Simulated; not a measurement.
# What other settings do to the phonons of LiZrBr3 (built on the sites of a database entry of CsSnBr3), part 2 of 2

Which inputs matter for the phonons of LiZrBr3 (built on the sites of a database entry of CsSnBr3), and which break the run?

DFT PBEsol, scalar-relativistic, plane waves, norm-conserving pseudopotentials.

So far, highest frequency on the path or at a solved wavevector (cm⁻¹): step 3 (the dispersion) 254.

The structure was built from a prototype and need not be the compound's stable phase.

### 5. Test: a typed displacement of 0.01 Å

The change under test: a typed displacement of 0.01 Å. A short step drowns in force noise and a long one picks up anharmonic terms. Against the base run the input also has finite displacements, to which this key belongs, in place of linear response, in the unit cell.

input.yaml

```yaml
crystal:
  lattice:
    - [5.2880942881, 0.0, 0.0]
    - [0.0, 5.2880942881, 0.0]
    - [0.0, 0.0, 5.2880942881]
  atoms:
    - { symbol: Li, position: [0.0, 0.0, 0.0] }
    - { symbol: Zr, position: [0.5, 0.5, 0.5] }
    - { symbol: Br, position: [0.5, 0.0, 0.5] }
    - { symbol: Br, position: [0.5, 0.5, 0.0] }
    - { symbol: Br, position: [0.0, 0.5, 0.5] }
kpoints:
  mp_grid: { grid: [8, 8, 8] }
hamiltonian:
  xc: pbesol
  pseudopotentials: { kind: nc }
scf:
  occupations: { method: methfessel_paxton, width: 0.2 }
output:
  eigenvalues: true
phonons:
  method: fd
  supercell: [1, 1, 1]
  amplitude: 0.01
```

Launch:

```
$ dft run input.yaml --threads 4 --pin off --max-ram 14336MiB --backend cpu --events-out ev --progress --plain --runs-dir out
```

Numbers of over 12 decimals in the logs are rounded to 6 here.

What it wrote:

```text
[...]
Crystal: 5 atoms, lattice volume = 147.876 Å³
Basis set: ecut = 1006.821291 eV, 10827 PW (Γ), exchange–correlation on 120×120×120 points (8 copies of the dense FFT grid, shifted against one another)
Bands: 23, of which v1, the nominal top of the filled ones, is band 18 counted from 1 (17 counted from 0)
Symmetry: 48 space group operations
k-points: 35 of 512
[...]
SCF iter   1: F=—  HF=-2863.032442 eV  |F-HF|=—  |Δ(HF+E_count)|=         —  Δρ=6.32e-2  dr2=1.75e1  ethr=3.10e-3  ⟨swp⟩=6.3  Hψ=3957  notcnv=0
[...]
SCF iter  13: F=-2858.822464 eV  HF=-2858.822464 eV  |F-HF|=1.25e-10  |Δ(HF+E_count)|=  8.92e-10  S|Δr|=    0.00e0  Δρ=2.90e-7  dr2=2.29e-10  ethr=2.78e-12  ⟨swp⟩=5.3  Hψ=4173  notcnv=0
the search or the solves at the SCF's close seem to have found levels that the self-consistency loop had missed (the run counts 2). By its estimate they hold under 1e-12 electrons; where the run keeps them, the occupations were computed again with them
SCF 1 converged in 13 iterations: F = -2858.822464 eV  dr2 = 2.29e-10
Symmetry: 6 space group operations
k-points: 65 of 512 (time reversal used)
[...]
SCF iter   5: F=-2858.822493 eV  HF=-2858.822493 eV  |F-HF|=9.09e-12  |Δ(HF+E_count)|=  3.19e-10  S|Δr|=    0.00e0  Δρ=1.11e-7  dr2=1.93e-11  ethr=1.00e-12  ⟨swp⟩=6.0  Hψ=6901  notcnv=0
SCF 2 converged in 5 iterations: F = -2858.822493 eV  dr2 = 1.93e-11
[...]
SCF iter   1: F=—  HF=-2858.822429 eV  |F-HF|=—  |Δ(HF+E_count)|=         —  Δρ=6.40e-4  dr2=1.28e-3  ethr=1.72e-6  ⟨swp⟩=3.0  Hψ=10462  notcnv=0
eigensolver tolerance schedule calibrated: the retry pair's looser diagonalisation under-reported the residual by θ = 0.51 (0.16/decade); ethr = c·dr2/N_el runs at the constant in force after the calibration composes with the one it found (an armed cap, an earlier calibration), c = 4.0e-2
[...]
SCF iter   2: F=—  HF=-2858.822029 eV  |F-HF|=—  |Δ(HF+E_count)|=   4.00e-4  S|Δr|=    0.00e0  Δρ=1.78e-4  dr2=4.28e-5  ethr=1.42e-6  ⟨swp⟩=2.1  Hψ=2580  notcnv=0
[...]
SCF iter   7: F=-2858.821946 eV  HF=-2858.821946 eV  |F-HF|=3.18e-12  |Δ(HF+E_count)|=  9.55e-11  S|Δr|=    0.00e0  Δρ=4.13e-8  dr2=5.98e-12  ethr=1.00e-12  ⟨swp⟩=6.0  Hψ=7002  notcnv=0
SCF 3 converged in 7 iterations: F = -2858.821946 eV  dr2 = 5.98e-12
Symmetry: 2 space group operations
k-points: 150 of 512 (time reversal used)
[...]
SCF iter   5: F=-2858.822260 eV  HF=-2858.822260 eV  |F-HF|=1.09e-11  |Δ(HF+E_count)|=  7.45e-10  S|Δr|=    0.00e0  Δρ=1.48e-7  dr2=5.26e-11  ethr=1.00e-12  ⟨swp⟩=7.0  Hψ=17987  notcnv=0
SCF 4 converged in 5 iterations: F = -2858.822260 eV  dr2 = 5.26e-11
SCF converged after 13 iterations
[...]
Free energy (F): -2858.822464 eV
[...]
Internal energy: -2858.825208 eV  (E = F + TS)
E sigma→0 (E₀):  -2858.823150 eV
Entropy (-TS):   0.002745 eV (0.549 meV/atom)
Fermi energy:    6.405810 eV
[...]
--- Band table (eV; the first three rows and the last of 35) ---
  k-point 0: bands = [... 14 lower, 2.1259, 2.1259, 2.1259, 5.4461, 5.4461, 5.4461, 5.7986, 7.1238, ... 1 higher]
  k-point 1: bands = [... 14 lower, 1.8303, 2.0783, 2.0783, 5.4547, 5.6727, 5.6727, 5.9764, 7.1250, ... 1 higher]
  k-point 2: bands = [... 14 lower, 1.6714, 2.0357, 2.0357, 5.4757, 6.2170, 6.2170, 6.4135, 7.1279, ... 1 higher]
  k-point 34: bands = [... 14 lower, 2.6293, 2.6293, 2.6293, 6.4908, 7.7688, 7.7688, 7.7688, 9.7569, ... 1 higher]
--- Phonons: 3 displaced members + reference (amplitude 0.01 Å, Σ member SCF iterations 17) ---
  symmetry images taken by strict's conditions (phonons.symmetry_images: auto; settled by no image being taken that strict refuses)
  ASR residual: 8.378e-4 → 0.000e0 eV/Å²; symmetrization residual: 6.661e-4 eV/Å²
  largest component of a force at the reference: 2.1e-29 eV/Å
  ASR residual per site (eV/Å²): 6.18e-4 8.38e-4 2.62e-4 2.62e-4 2.62e-4
[...]
```

Elapsed: 66 s, on 4 threads of Arm Neoverse V1, shared host; peak memory 1.6 GiB.

Numbers from this step:

```
sum-rule residual before enforcement : 8.38e-4 eV/Å²
lowest optical zone-centre mode      : -154.1 cm⁻¹
```

Patterns of degenerate modes are one choice out of their space. The modes at Γ (shares of kinetic energy by element, %) (negative means imaginary):

```
mode  frequency (cm⁻¹)  symmetry  Li %  Zr %  Br %
   1            -154.1       T1u    97     0     3
   2            -154.1       T1u    97     0     3
   3            -154.1       T1u    97     0     3
   4               0.0  acoustic     2    27    71
   5               0.0  acoustic     2    27    71
   6               0.0  acoustic     2    27    71
   7              39.0       T2u     0     0   100
   8              39.0       T2u     0     0   100
   9              39.0       T2u     0     0   100
  10              86.0       T1u     1    28    71
  11              86.0       T1u     1    28    71
  12              86.0       T1u     1    28    71
  13             253.8       T1u     0    45    55
  14             253.8       T1u     0    45    55
  15             253.8       T1u     0    45    55
```

With finite displacements and a typed displacement of 0.01 Å in place of linear response, the modes at Γ move by up to 0.1 cm⁻¹.

### 6. Summary of results

| Property | Result |
| --- | --- |
| highest optical mode at the zone centre (no LO-TO term), base | 254 cm⁻¹ |
| lowest optical zone-centre mode, base | -154 cm⁻¹ |
| highest optical mode at the zone centre (no LO-TO term), a typed displacement of 0.01 Å | 254 cm⁻¹ |
| lowest optical zone-centre mode, a typed displacement of 0.01 Å | -154 cm⁻¹ |

**Reading.** With Raman on, field off the run was refused at the start: Raman tensors without the field response. With finite displacements and a typed displacement of 0.01 Å in place of linear response, the modes at Γ move by up to 0.1 cm⁻¹. The base run itself has imaginary modes: it ran to its end, but the structure is not a minimum. With no gap, or one that is small against the smearing, the frequencies hang on the k mesh and the smearing, most of all near Kohn anomalies. The starting cell was built on a prototype and not taken from a measurement, so the phase need not exist. These are harmonic frequencies at zero temperature: anharmonic shifts, linewidths and thermal expansion are left out.

[Logs are printed without paths, hosts, clocks, repeated set-up lines and the standing remarks that a program may print on its own settings, such as how far it seeks lower states.]

[Hosts, paths, dates, database ids (printed as entryN), source tags and the programs' standing remarks are cut or masked in the printed files.]
